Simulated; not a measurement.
**ZrPbO3 (model cell, started as cubic perovskite with Zr in the octahedra): from the cell to its phonons**

How does ZrPbO3 (model cell, started as cubic perovskite with Zr in the octahedra) vibrate, and is this structure a minimum?

Program: an electronic-structure code. Level of theory: DFT PBEsol, scalar-relativistic, plane waves, PAW; PAW set soft_1. Results are calculated unless marked as measured.

**1. Set-up**

It takes space group Pm-3m (No. 221, cubic). The conventional cell has a = 4.140 Å, b = 4.140 Å, c = 4.140 Å, α = 90.00°, β = 90.00°, γ = 90.00°. Nearest to Pb lie 12 O at 2.93 Å. Nearest to Zr lie 6 O at 2.07 Å. Nearest to O lie 2 Zr at 2.07 Å. Farther neighbours and most contacts between anions are not listed.

**2. Relaxation**

The cell and atoms are relaxed, since residual forces and stress would shift the frequencies.

input.yaml reads:

```yaml
crystal:
  lattice:
    - [4.14, 0.0, 0.0]
    - [0.0, 4.14, 0.0]
    - [0.0, 0.0, 4.14]
  atoms:
    - { symbol: Pb, position: [0.0, 0.0, 0.0] }
    - { symbol: Zr, position: [0.5, 0.5, 0.5] }
    - { symbol: O, position: [0.5, 0.5, 0.0] }
    - { symbol: O, position: [0.5, 0.0, 0.5] }
    - { symbol: O, position: [0.0, 0.5, 0.5] }
kpoints:
  mp_grid: { grid: [8, 8, 8] }
hamiltonian:
  xc: pbesol
  pseudopotentials: { kind: paw, paw: { folder: soft_1 }, xc_functional: pbe }
scf:
  occupations: { method: gaussian, width: 0.02 }
output:
  forces: true
  stress: true
  eigenvalues: true
  write_density: true
  write_potential: true
  elf: true
  volumetric_format: npy
relax:
  adjacent_minimum: "off"
  f_tol: 0.005
  max_steps: 80
  cell: { stress_tol: 0.05 }
```

Run with:

```console
> dft run input.yaml --threads 8 --pin off --max-ram 16384MiB --backend cpu --events-out ev --progress --plain --runs-dir out
```

Numbers of over 12 decimals in the logs are rounded to 6 here.

What it wrote:

```text
Engine: dft, aarch64-unknown-linux-gnu
Pseudopotentials: kind: paw
Pseudopotential: Pb, paw, valence charge 14, recommended cutoff 420 eV (normal), soft_1/Pb.paw
Pseudopotential: Zr, paw, valence charge 12, recommended cutoff 420 eV (normal), soft_1/Zr.paw
Pseudopotential: O, paw, valence charge 6, recommended cutoff 420 eV (normal), soft_1/O.paw
Functional definition: PBEsol
  exchange = pbesol_x
  correlation = pbesol_c
Crystal: 5 atoms, lattice volume = 70.958 Å³
Basis set: ecut = 420 eV, 1357 PW (Γ), exchange–correlation on 60×60×60 points (8 copies of the dense FFT grid, shifted against one another)
Bands: 27, of which v1, the nominal top of the filled ones, is band 22 counted from 1 (21 counted from 0)
Symmetry: 48 space group operations
Space group: Pm-3m (ITA 221), of the structure as read, at distance tolerance 4.1e-5 Å
k-points: 35 of 512
Non-local potential: Pb, projectors of the file, l = 0: 2, l = 1: 2, l = 2: 2, l = 3: 1
Non-local potential: Zr, projectors of the file, l = 0: 3, l = 1: 2, l = 2: 2, l = 3: 1
Non-local potential: O, projectors of the file, l = 0: 2, l = 1: 2, l = 2: 1
PAW form: soft (Blöchl's): semilocal exchange-correlation on the pseudo side does not see the compensation charge
PAW frozen core: Pb, regenerated for the run's functional, and the local potential with it (the file was generated under x = pbe(κ = 0.804, μ = 0.219515), c = pbe(β = 0.066725))
PAW frozen core: Zr, regenerated for the run's functional, and the local potential with it (the file was generated under x = pbe(κ = 0.804, μ = 0.219515), c = pbe(β = 0.066725))
PAW frozen core: O, regenerated for the run's functional, and the local potential with it (the file was generated under x = pbe(κ = 0.804, μ = 0.219515), c = pbe(β = 0.066725))
PAW one-centre angular grid: Pb, 590 points (default); XC on 64 Gauss nodes
PAW one-centre angular grid: Zr, 590 points (default); XC on 64 Gauss nodes
PAW one-centre angular grid: O, 110 points (default); XC on 64 Gauss nodes
Initial density: superposition of atomic densities (chi_scale 0.1, normalization cell, long waves kept (reshape's long-wave potential 0.00 eV rms))
Initial wavefunctions: pseudopotential atomic-orbital guess
Functional: x = pbesol(κ = 0.804, μ = 0.123457), c = pbesol(β = 0.046)
SCF iter   1: F=—  HF=-17574.416479 eV  |F-HF|=—  |Δ(HF+E_count)|=         —  Δρ=5.50e-2  dr2=3.90e0  ethr=3.10e-3  ⟨swp⟩=6.5  Hψ=4356  notcnv=0
preconditioner: auto → Resta (q_TF=auto, 2.519 Å⁻¹)  ε∞=4.4  [insulator: Δε(μ)=2.444 eV  Ē_g=15.582 eV  σ=0.020 eV  W_gap=1.00  n_scr=18 (ndim 8)  ℏωp=28.6 eV  f_vac=0.000  D(μ)=0.00/eV (n_scr^D=0)  ε∞_Penn≈4.4]
SCF iter   2: F=—  HF=-17573.561653 eV  |F-HF|=—  |Δ(HF+E_count)|=   8.55e-1  Δρ=3.19e-2  dr2=1.37e0  ethr=3.10e-3  ⟨swp⟩=3.1  Hψ=1896  notcnv=0  defer=34
SCF iter   3: F=—  HF=-17573.076504 eV  |F-HF|=—  |Δ(HF+E_count)|=   4.85e-1  Δρ=3.90e-3  dr2=1.79e-2  ethr=3.10e-3  ⟨swp⟩=3.2  Hψ=1840  notcnv=0  defer=35
SCF iter   4: F=—  HF=-17573.071518 eV  |F-HF|=—  |Δ(HF+E_count)|=   4.99e-3  Δρ=8.98e-4  dr2=5.89e-4  ethr=4.07e-5  ⟨swp⟩=3.2  Hψ=1852  notcnv=0  defer=35
SCF iter   5: F=—  HF=-17573.071610 eV  |F-HF|=—  |Δ(HF+E_count)|=   9.18e-5  Δρ=1.92e-4  dr2=1.55e-5  ethr=1.34e-6  ⟨swp⟩=2.7  Hψ=1748  notcnv=0  defer=35
SCF iter   6: F=—  HF=-17573.071640 eV  |F-HF|=—  |Δ(HF+E_count)|=   2.97e-5  Δρ=3.97e-5  dr2=7.42e-7  ethr=3.53e-8  ⟨swp⟩=2.0  Hψ=1642  notcnv=0  defer=35
SCF iter   7: F=-17573.071640 eV  HF=-17573.071640 eV  |F-HF|=1.06e-8  |Δ(HF+E_count)|=   4.82e-7  Δρ=6.67e-6  dr2=2.94e-8  ethr=2.27e-10  ⟨swp⟩=14.3  Hψ=7040  notcnv=0
SCF 1 converged in 7 iterations: F = -17573.071640 eV  dr2 = 2.94e-8
  greatest PAW one-centre occupation: 0.997 electrons in one spin orbital (limit 2), on the Zr atom at site 1 (counted from 0), in its partial waves of l = 0
relax step   1: F+E_penalty+E_count = -17573.07164022 eV  Δ(F+E_penalty+E_count) = +0.000e0 eV  max|allowed force component| = 1.026e-29 eV/Å  Δτ_max = 0.0000 Å  P = +0.140 GPa  Ω = 70.958 Å³  (7 SCF iters, dr2 threshold 1.00e-7 eV, accepted)
Crystal: 5 atoms, lattice volume = 71.041 Å³
Initial density: handed on by an earlier stage of this run
Initial wavefunctions: those handed on with the density
iter 1 solved again at ethr=4.99e-8 eV; its pass at ethr=3.10e-3 eV (dr2=2.19e-5 eV) is discarded
SCF iter   1: F=—  HF=-17573.071475 eV  |F-HF|=—  |Δ(HF+E_count)|=         —  Δρ=1.62e-4  dr2=2.01e-5  ethr=4.99e-8  ⟨swp⟩=2.5  Hψ=5523  notcnv=0
preconditioner: auto → Resta (q_TF=auto, 2.519 Å⁻¹)  ε∞=4.3  [insulator: Δε(μ)=2.336 eV  Ē_g=15.696 eV  σ=0.020 eV  W_gap=1.00  n_scr=18 (ndim 8)  ℏωp=28.6 eV  f_vac=0.000  D(μ)=0.00/eV (n_scr^D=0)  ε∞_Penn≈4.3]
SCF iter   2: F=—  HF=-17573.071493 eV  |F-HF|=—  |Δ(HF+E_count)|=   1.83e-5  Δρ=6.45e-5  dr2=4.73e-6  ethr=4.56e-8  ⟨swp⟩=2.7  Hψ=1654  notcnv=0
SCF iter   3: F=—  HF=-17573.071492 eV  |F-HF|=—  |Δ(HF+E_count)|=   1.58e-6  Δρ=1.35e-5  dr2=2.66e-7  ethr=1.07e-8  ⟨swp⟩=2.3  Hψ=1436  notcnv=0
iter 4 did not close the SCF: its close was put off for the readings that it lacked (scf_convergence_deferred on its scf_iter line)
SCF iter   4: F=-17573.071492 eV  HF=-17573.071492 eV  |F-HF|=1.67e-9  |Δ(HF+E_count)|=   7.73e-8  Δρ=2.50e-6  dr2=5.79e-9  ethr=6.06e-10  ⟨swp⟩=2.1  Hψ=1307  notcnv=0
iter 5 did not close the SCF: its close was put off for the readings that it lacked (scf_convergence_deferred on its scf_iter line)
SCF iter   5: F=-17573.071492 eV  HF=-17573.071492 eV  |F-HF|=1.46e-11  |Δ(HF+E_count)|=  3.93e-10  Δρ=4.97e-7  dr2=1.75e-10  ethr=1.31e-11  ⟨swp⟩=2.3  Hψ=1553  notcnv=0
SCF iter   6: F=-17573.071492 eV  HF=-17573.071492 eV  |F-HF|=3.64e-12  |Δ(HF+E_count)|=  4.73e-11  Δρ=1.08e-7  dr2=7.71e-12  ethr=1.00e-12  ⟨swp⟩=4.6  Hψ=4730  notcnv=0
SCF 2 converged in 6 iterations: F = -17573.071492 eV  dr2 = 7.71e-12
relax step   2: F+E_penalty+E_count = -17573.07149174 eV  Δ(F+E_penalty+E_count) = +1.485e-4 eV  max|allowed force component| = 7.442e-30 eV/Å  Δτ_max = 0.0000 Å  P = -0.063 GPa  Ω = 71.041 Å³  energy of the carried Pulay correction = -1.683e-4 eV  (6 SCF iters, accepted)
Crystal: 5 atoms, lattice volume = 71.015 Å³
iter 1 solved again at ethr=4.92e-9 eV; its pass at ethr=3.10e-3 eV (dr2=2.16e-6 eV) is discarded
SCF iter   1: F=—  HF=-17573.071527 eV  |F-HF|=—  |Δ(HF+E_count)|=         —  Δρ=5.05e-5  dr2=2.01e-6  ethr=4.92e-9  ⟨swp⟩=2.6  Hψ=5536  notcnv=0
preconditioner: auto → Resta (q_TF=auto, 2.519 Å⁻¹)  ε∞=4.3  [insulator: Δε(μ)=2.341 eV  Ē_g=15.698 eV  σ=0.020 eV  W_gap=1.00  n_scr=18 (ndim 8)  ℏωp=28.6 eV  f_vac=0.000  D(μ)=0.00/eV (n_scr^D=0)  ε∞_Penn≈4.3]
SCF iter   2: F=—  HF=-17573.071550 eV  |F-HF|=—  |Δ(HF+E_count)|=   2.25e-5  Δρ=2.11e-5  dr2=4.93e-7  ethr=4.56e-9  ⟨swp⟩=2.1  Hψ=1690  notcnv=0
SCF iter   3: F=—  HF=-17573.071549 eV  |F-HF|=—  |Δ(HF+E_count)|=   1.60e-7  Δρ=4.24e-6  dr2=2.44e-8  ethr=1.12e-9  ⟨swp⟩=2.5  Hψ=1549  notcnv=0
iter 4 did not close the SCF: its close was put off for the readings that it lacked (scf_convergence_deferred on its scf_iter line)
SCF iter   4: F=-17573.071549 eV  HF=-17573.071549 eV  |F-HF|=2.98e-10  |Δ(HF+E_count)|=   7.00e-9  Δρ=1.02e-6  dr2=1.07e-9  ethr=5.54e-11  ⟨swp⟩=2.2  Hψ=1289  notcnv=0
iter 5 did not close the SCF: its close was put off for the readings that it lacked (scf_convergence_deferred on its scf_iter line)
SCF iter   5: F=-17573.071549 eV  HF=-17573.071549 eV  |F-HF|=7.28e-12  |Δ(HF+E_count)|=  4.00e-11  Δρ=2.11e-7  dr2=2.89e-11  ethr=2.43e-12  ⟨swp⟩=2.1  Hψ=1495  notcnv=0
SCF iter   6: F=-17573.071549 eV  HF=-17573.071549 eV  |F-HF|=3.64e-12  |Δ(HF+E_count)|=  3.64e-12  Δρ=4.26e-8  dr2=1.04e-12  ethr=1.00e-12  ⟨swp⟩=4.1  Hψ=4119  notcnv=0
SCF 3 converged in 6 iterations: F = -17573.071549 eV  dr2 = 1.04e-12
relax step   3: F+E_penalty+E_count = -17573.07154946 eV  Δ(F+E_penalty+E_count) = -5.773e-5 eV  max|allowed force component| = 5.469e-29 eV/Å  Δτ_max = 0.0000 Å  P = -0.000 GPa  Ω = 71.015 Å³  energy of the carried Pulay correction = -1.157e-4 eV  (6 SCF iters, accepted)
Initial wavefunctions: pseudopotential atomic-orbital guess (no wavefunctions were taken with the density)
iter 1 solved again at ethr=1.86e-8 eV; its pass at ethr=3.10e-3 eV (dr2=8.19e-6 eV) is discarded
SCF iter   1: F=—  HF=-17573.071583 eV  |F-HF|=—  |Δ(HF+E_count)|=         —  Δρ=6.47e-6  dr2=6.42e-9  ethr=1.86e-8  ⟨swp⟩=3.4  Hψ=7487  notcnv=0
preconditioner: auto → Resta (q_TF=auto, 2.519 Å⁻¹)  ε∞=4.3  [insulator: Δε(μ)=2.340 eV  Ē_g=15.698 eV  σ=0.020 eV  W_gap=1.00  n_scr=18 (ndim 8)  ℏωp=28.6 eV  f_vac=0.000  D(μ)=0.00/eV (n_scr^D=0)  ε∞_Penn≈4.3]
SCF iter   2: F=—  HF=-17573.071607 eV  |F-HF|=—  |Δ(HF+E_count)|=   2.40e-5  Δρ=3.32e-6  dr2=1.38e-9  ethr=1.46e-11  ⟨swp⟩=3.0  Hψ=2450  notcnv=0
SCF iter   3: F=—  HF=-17573.071607 eV  |F-HF|=—  |Δ(HF+E_count)|=  7.13e-10  Δρ=2.28e-6  dr2=6.44e-10  ethr=3.13e-12  ⟨swp⟩=1.0  Hψ=945  notcnv=0
iter 4 did not close the SCF: its close was put off for the readings that it lacked (scf_convergence_deferred on its scf_iter line)
SCF iter   4: F=-17573.071607 eV  HF=-17573.071607 eV  |F-HF|=3.64e-12  |Δ(HF+E_count)|=  6.73e-10  Δρ=6.46e-8  dr2=8.57e-13  ethr=1.46e-12  ⟨swp⟩=2.5  Hψ=1506  notcnv=0
iter 5 did not close the SCF: its close was put off for the readings that it lacked (scf_convergence_deferred on its scf_iter line)
SCF iter   5: F=-17573.071607 eV  HF=-17573.071607 eV  |F-HF|=0.00e0  |Δ(HF+E_count)|=  7.28e-12  Δρ=4.14e-8  dr2=2.41e-13  ethr=1.00e-12  ⟨swp⟩=1.0  Hψ=945  notcnv=0
iter 6 did not close the SCF: its close was put off for the readings that it lacked (scf_convergence_deferred on its scf_iter line)
SCF iter   6: F=-17573.071607 eV  HF=-17573.071607 eV  |F-HF|=7.28e-12  |Δ(HF+E_count)|=  3.64e-12  Δρ=1.53e-8  dr2=3.19e-14  ethr=1.00e-12  ⟨swp⟩=1.0  Hψ=945  notcnv=0
iter 7 did not close the SCF: its close was put off for the readings that it lacked (scf_convergence_deferred on its scf_iter line)
SCF iter   7: F=-17573.071607 eV  HF=-17573.071607 eV  |F-HF|=3.64e-12  |Δ(HF+E_count)|=    0.00e0  Δρ=8.22e-9  dr2=1.14e-14  ethr=1.00e-12  ⟨swp⟩=1.0  Hψ=945  notcnv=0
SCF iter   8: F=-17573.071607 eV  HF=-17573.071607 eV  |F-HF|=3.64e-12  |Δ(HF+E_count)|=  3.64e-12  Δρ=3.74e-9  dr2=2.04e-15  ethr=1.00e-12  ⟨swp⟩=2.2  Hψ=2804  notcnv=0
SCF 4 converged in 8 iterations: F = -17573.071607 eV  dr2 = 2.04e-15
relax step   4: F+E_penalty+E_count = -17573.07160705 eV  Δ(F+E_penalty+E_count) = -5.758e-5 eV  max|allowed force component| = 7.615e-29 eV/Å  Δτ_max = 0.0000 Å  P = +0.003 GPa  Ω = 71.015 Å³  stress off target by 2.83e-3 GPa  SCF on the basis re-selected at this cell (its energy is not comparable with the rows above)  (8 SCF iters)
basis re-selected at this cell: Δ(F+E_penalty+E_count) = -5.758e-5 eV, ΔP = +0.003 GPa vs the last step (what re-selecting the basis moved, of the pressure what is left beyond the Pulay correction that the steps carried, after the strain that the cell walked since its last selection, with what the two solves' SCF thresholds leave and, on support functions, any second-order correction that the steps lacked; it is no m [...]
SCF converged after 8 iterations
Free energy (F): -17573.071607 eV
Harris-Foulkes:  -17573.071607 eV  (|F-HF|=3.64e-12)
Internal energy: -17573.071607 eV  (E = F + TS)
E sigma→0 (E₀):  -17573.071607 eV
Fermi energy:    10.834888 eV
--- Per-component energies (eV) ---
  E_band       = -118.107310
  E_kinetic    = 1111.900072
  E_local      = -2420.875599  (includes V_loc(G=0)·N_el)
  E_nonlocal   = 538.294798
  E_hartree    = 867.556820
  E_xc         = -572.605671
  E_vxc        = -595.722687  (∫ρ·V_xc dr)
  E_paw        = -13617.971635  (= ΣΔE_a)
  E_vpaw       = -486.819857  (= ΣTr[D̂ρ^β])
  E_aug_tail   = 0.002322  (compensation charges beyond the density's cutoff)
  E_ewald      = -3479.706471
  E_core_change = 0.333755  (= ΣΔE_core)
  E_smearing   = -0.000000  (= −TS)
  E_closure    = -0.000000  (closes the sum)
  Σ components = -17573.071607   (vs F -17573.071607, Δ=0.00e0)
--- Forces (eV/Å), atoms counted from 1 ---
  atom   1  Pb    -0.00000000     0.00000000     0.00000000
  atom   2  Zr    -0.00000000     0.00000000    -0.00000000
  atom   3  O     -0.00000000     0.00000000    -0.00000000
  atom   4  O     -0.00000000     0.00000000    -0.00000000
  atom   5  O     -0.00000000     0.00000000     0.00000000
  max |Σ_I F_I| component: 1.45e-28 eV/Å
--- Stress (GPa, compression-positive) ---
        0.002830      -0.000000      -0.000000
       -0.000000       0.002830      -0.000000
       -0.000000      -0.000000       0.002830
  P = ⅓ Tr σ = 0.0028 GPa (0.028 kbar)
--- Band table (eV; the first three rows and the last of 35) ---
  k-point 0: bands = [... 18 lower, 8.6315, 9.2831, 9.2831, 9.2831, 13.3660, 13.3660, 13.3660, 16.1539, ... 1 higher]
  k-point 1: bands = [... 18 lower, 8.5933, 8.8689, 9.2536, 9.2536, 13.3726, 13.6786, 13.6786, 15.3012, ... 1 higher]
  k-point 2: bands = [... 18 lower, 8.5041, 8.6308, 9.2293, 9.2293, 13.3885, 13.8862, 14.3373, 14.3373, ... 1 higher]
  k-point 34: bands = [... 18 lower, 6.1212, 9.6395, 9.6395, 9.6395, 15.3551, 15.3551, 15.3551, 16.9524, ... 1 higher]
--- Relaxed structure (3 steps of the walk, 3 accepted, 1 SCFs on fresh bases) ---
  F+E_penalty+E_count = -17573.07160705 eV   max|allowed force component| = 7.615e-29 eV/Å   (the final SCF, on the basis selected at the relaxed cell)
  cell:  # Å, volume = 71.0151 Å³
    - [4.141112, 0, 0]
    - [0, 4.141112, 0]
    - [0.0, 0, 4.141112]
  atoms:
    - { symbol: Pb, position: [0, 0, 0] }
    - { symbol: Zr, position: [0.500000, 0.500000, 0.500000] }
    - { symbol: O, position: [0.500000, 0.500000, 0] }
    - { symbol: O, position: [0.500000, 0, 0.500000] }
    - { symbol: O, position: [0, 0.500000, 0.500000] }
```

The job ended after 2.9 s (8 threads of Arm Neoverse V2, shared host; peak memory 0.47 GiB; 18 s of CPU time).

Little changed from the start: no atom moved by 0.005 Å and no cell edge by 0.1 %.

This step gave:

- pressure: 0.002830 GPa
- gap on the k-mesh: 2.340 eV
- volume per atom: 14.20 Å³
- direct gap on mesh: 2.363 eV

ELF in the ac plane at fractional y = 0.500, with atoms of Zr and O within 0.2 Å of it. It is the smooth field of the valence electrons, not physical close to the nuclei.

Ten even steps from '0' (0.02) to '9' (0.82), each cell a mean:
```
00038987996200
00026999984100
32102455531012
76310133210146
99722699851389
89834987982599
48946952793597
69935965893598
99723799961499
88511356420268
43101234321023
10015799873100
00038998996200
00148964897300
```
Columns run along a (4.1 Å), rows up along c (4.1 Å). Atoms in or near the plane, at fractional coordinates: Zr at (0.50, 0.50), O at (0.50, 0.00), O at (0.00, 0.50).

Electrostatic potential energy in the ac plane at fractional y = 0.500, with atoms of Zr and O within 0.2 Å of it. With pseudopotentials it is smooth inside the atoms' cores, unlike the true potential.

Values in eV, 14 rows by 14 columns, each cell a mean:
```
 14  14  15  15  12  -8 -26 -30 -21  -1  14  15  15  14
 14  15  15  15  13   6 -13 -17  -6   9  14  15  15  15
 15  15  14  14  12   9   6   4   7  10  12  14  15  15
 15  14  14  12   7   2  -6  -8  -3   3  10  12  14  14
 -6   2  11   9  -2 -19 -33 -36 -29 -14   3  10   9  -1
-26 -19   3   6 -13 -33 -46 -46 -43 -29  -3   7  -6 -21
-37 -28  -7   3 -19 -40 -48 -48 -46 -36  -8   4 -17 -30
-31 -25  -2   4 -17 -38 -48 -48 -46 -33  -6   6 -13 -26
-13  -5  10   8  -5 -23 -38 -40 -33 -19   2   9   6  -8
 10  12  13  11   4  -5 -17 -19 -13  -2   7  12  13  12
 15  15  14  13  11   8   4   3   6   9  12  14  15  15
 15  15  15  14  13  10  -2  -7   3  11  14  14  15  15
 14  14  15  15  12  -5 -25 -28 -19   2  14  15  15  14
 14  14  15  15  10 -13 -31 -37 -26  -6  15  15  14  14
```
Columns run along a (4.1 Å; values clipped at the 3rd and 97th percentile), rows up along c (4.1 Å). Atoms in or near the plane, at fractional coordinates: Zr at (0.50, 0.50), O at (0.50, 0.00), O at (0.00, 0.50).

Valence density in the ac plane at fractional y = 0.500, with atoms of Zr and O within 0.2 Å of it. It is the smooth field of the valence electrons, not physical close to the nuclei.

Values in e/Å³, 14 rows by 14 columns, each cell a mean:
```
0.0 0.0 0.1 0.2 0.6 1.7 4.8 6.0 3.5 1.3 0.3 0.1 0.1 0.0
0.1 0.1 0.1 0.1 0.4 0.9 2.3 2.8 1.7 0.8 0.2 0.1 0.1 0.1
0.1 0.1 0.1 0.1 0.2 0.4 0.8 0.9 0.6 0.4 0.2 0.1 0.1 0.1
0.4 0.3 0.2 0.2 0.2 0.4 0.8 0.9 0.6 0.3 0.2 0.2 0.2 0.3
1.6 1.2 0.5 0.3 0.5 1.2 2.4 2.7 2.0 1.0 0.3 0.4 0.8 1.3
4.5 3.0 1.1 0.6 1.0 2.4 3.9 4.1 3.5 2.0 0.6 0.6 1.7 3.5
7.6 5.2 1.7 0.8 1.4 3.2 4.2 3.9 4.1 2.7 0.9 0.9 2.8 6.0
6.1 4.1 1.4 0.7 1.2 2.9 4.2 4.2 3.9 2.4 0.8 0.8 2.3 4.8
2.2 1.5 0.7 0.4 0.6 1.5 2.9 3.2 2.4 1.2 0.4 0.4 0.9 1.7
0.7 0.5 0.3 0.2 0.3 0.6 1.2 1.4 1.0 0.5 0.2 0.2 0.4 0.6
0.2 0.2 0.1 0.1 0.2 0.4 0.7 0.8 0.6 0.3 0.2 0.1 0.1 0.2
0.1 0.1 0.1 0.1 0.3 0.7 1.4 1.7 1.1 0.5 0.2 0.1 0.1 0.1
0.0 0.0 0.1 0.2 0.5 1.5 4.1 5.2 3.0 1.2 0.3 0.1 0.1 0.0
0.0 0.0 0.1 0.2 0.7 2.2 6.1 7.6 4.5 1.6 0.4 0.1 0.1 0.0
```
Columns run along a (4.1 Å), rows up along c (4.1 Å). Atoms in or near the plane, at fractional coordinates: Zr at (0.50, 0.50), O at (0.50, 0.00), O at (0.00, 0.50).

In this step the volume went from 14.19 to 14.20 Å³/atom.

**3. Relaxing to small forces for the phonons, k-mesh 8×8×8**

Phonons need a cell at rest on their own settings, so the relaxation is repeated with tight tolerances on forces and stress on the k mesh and occupations of the first response run.

input.yaml, the sections that differ from step 2:

```yaml
crystal:
  lattice:
    - [4.1411122054, 0.0, 0.0]
    - [0.0, 4.1411122054, 0.0]
    - [0.0, 0.0, 4.1411122054]
  atoms:
    - { symbol: Pb, position: [0.0, 0.0, 0.0] }
    - { symbol: Zr, position: [0.5, 0.5, 0.5] }
    - { symbol: O, position: [0.5, 0.5, 0.0] }
    - { symbol: O, position: [0.5, 0.0, 0.5] }
    - { symbol: O, position: [0.0, 0.5, 0.5] }
scf:
  occupations: { method: fixed }
output:
  forces: true
  stress: true
  eigenvalues: true
relax:
  adjacent_minimum: "off"
  f_tol: 0.001
  max_steps: 60
  cell: { stress_tol: 0.01 }
# kpoints, hamiltonian: as in step 2
```

What it wrote:

```text
[...]
Crystal: 5 atoms, lattice volume = 71.015 Å³
Basis set: ecut = 420 eV, 1357 PW (Γ), exchange–correlation on 60×60×60 points (8 copies of the dense FFT grid, shifted against one another)
Bands: 27, of which v1, the nominal top of the filled ones, is band 22 counted from 1 (21 counted from 0)
Symmetry: 48 space group operations
[...]
k-points: 35 of 512
[...]
--- Relaxed structure (1 steps of the walk, 1 accepted, 1 SCFs on fresh bases) ---
[...]
cell:  # Å, volume = 71.0151 Å³
    - [4.1411122054, 0.0, 0.0]
    - [0.0, 4.1411122054, 0.0]
    - [0.0, 0.0, 4.1411122054]
  atoms:
    - { symbol: Pb, position: [0.0, 0.0, 0.0] }
    - { symbol: Zr, position: [0.5, 0.5, 0.5] }
    - { symbol: O, position: [0.5, 0.5, 0.0] }
    - { symbol: O, position: [0.5, 0.0, 0.5] }
    - { symbol: O, position: [0.0, 0.5, 0.5] }
[key lines of the parts left out:]
SCF converged after 7 iterations
Free energy (F): -17573.071607 eV
Fermi energy:    9.665069 eV
P = ⅓ Tr σ = 0.0028 GPa (0.028 kbar)
```

It took 1.6 s on 8 threads; peak memory 0.46 GiB; 9.6 s of CPU time.

Little changed from the start: no atom moved by 0.005 Å and no cell edge by 0.1 %.

The forces vanish by symmetry and the pressure is 0.003 GPa, within the tolerances set. The cell now holds 14.20 Å³/atom.

(Part 1 of 3 ends here.)

[Logs are printed without paths, hosts, clocks, repeated set-up lines and the standing remarks that a program may print on its own settings, such as how far it seeks lower states.]

[Hosts, paths, dates, database ids (printed as entryN), source tags and the programs' standing remarks are cut or masked in the printed files.]
